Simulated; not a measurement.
# 1T-SnS2 3 layers, AA: dipole of the cell against applied field, fitted and tested on a withheld row

System: 1T-SnS2 3 layers, AA, 6 S and 3 Sn in the cell. Cell as run: a = 3.668, b = 3.668, c = 32.594 Å, angles 90.0, 90.0, 120.0°, 9 atoms. From the study “3-layer 1T-SnS2 (AA) in a perpendicular field”.

Method: plane-wave DFT, PBE-D3(BJ), built-in PAW; response to a field along the normal, atoms held. The program's warnings: xc potential rough in thin density. Semilocal functionals give gaps that are too small, and excitons are not included. Spin-orbit coupling is left out, which matters for the bands of elements this heavy.

The table, with one value held back:

```
applied field (V/Å)  dipole of the cell (e·Å)
               -0.4                   -0.3789
               -0.3                   -0.2840
               -0.2                   -0.1892
               -0.1                   -0.0946
              -0.05                   -0.0473
                  0                    0.0000
               0.05                    0.0473
                0.1                    0.0946
                0.2                         ?
                0.3                    0.2840
                0.4                    0.3789
```

Q: Fit the rows given and predict the dipole of the cell at applied field = 0.2 V/Å.

**Law.** In a weak field the induced dipole is proportional to the field, so the points should lie on a straight line whose intercept is the permanent dipole. In symbols, p = c0 + c1 F, with dipole of the cell in e·Å.

**Fit.** Least squares on 10 rows: the means are -0.02 for F and -0.01892 for the value; the sums about the means are Sxx = 0.561 and Sxy = 0.531226. So c1 = Sxy/Sxx = 0.946927 and c0 = -0.01892 − c1 × (-0.02) = 1.8538e-5.

| applied field (V/Å) | computed | fit | computed − fit |
| --- | --- | --- | --- |
| -0.4 | -0.3789 | -0.37875 | -0.00015 |
| -0.3 | -0.2840 | -0.28406 | 0.00006 |
| -0.2 | -0.1892 | -0.18937 | 0.00017 |
| -0.1 | -0.0946 | -0.09467 | 0.00007 |
| -0.05 | -0.0473 | -0.04733 | 0.00003 |
| 0 | 0.0000 | 0.00002 | -0.00002 |
| 0.05 | 0.0473 | 0.04736 | -0.00006 |
| 0.1 | 0.0946 | 0.09471 | -0.00011 |
| 0.3 | 0.2840 | 0.28410 | -0.00010 |
| 0.4 | 0.3789 | 0.37879 | 0.00011 |

The slope, 0.947 e Å²/V, is the response of the cell; times 14.40 eV Å it is a polarisability volume α of 13.6 Å³. Over the cell's area of 11.65 Å², 4πα/A = 14.7 Å, which in a slab model is d (1 − 1/ε).

**Prediction.** At applied field = 0.2 V/Å the law predicts 0.18940 e·Å. The computed value is 0.1892 e·Å, 0.00020 below the prediction (0.1 % of it). The row lies between fitted rows, so this is an interpolation. The miss is 2.1 times the rms residual of the fit, 0.00010.

Wall times in the study that this comes from, which may hold more runs than are used here (PBE-D3(BJ), SnS2, 9 atoms, k-mesh 18×18×1, cutoff 420 eV), all on 4 threads of Intel Xeon at 2.50GHz (Skylake/Cascade Lake), shared host:

| run | runs | wall time |
| --- | --- | --- |
| SCF, bands and DOS | 1 | 66 s |
| SCF and bands | 10 | 66 to 74 s each |

[Logs are printed without paths, hosts, clocks, repeated set-up lines and the standing remarks that a program may print on its own settings, such as how far it seeks lower states.]

[Hosts, paths, dates, database ids (printed as entryN), source tags and the programs' standing remarks are cut or masked in the printed files.]

[Maps of the electrostatic potential energy from the program leave out the sawtooth potential of an applied field or a dipole correction, so their vacuum need not be flat; planar profiles and work functions include it.]
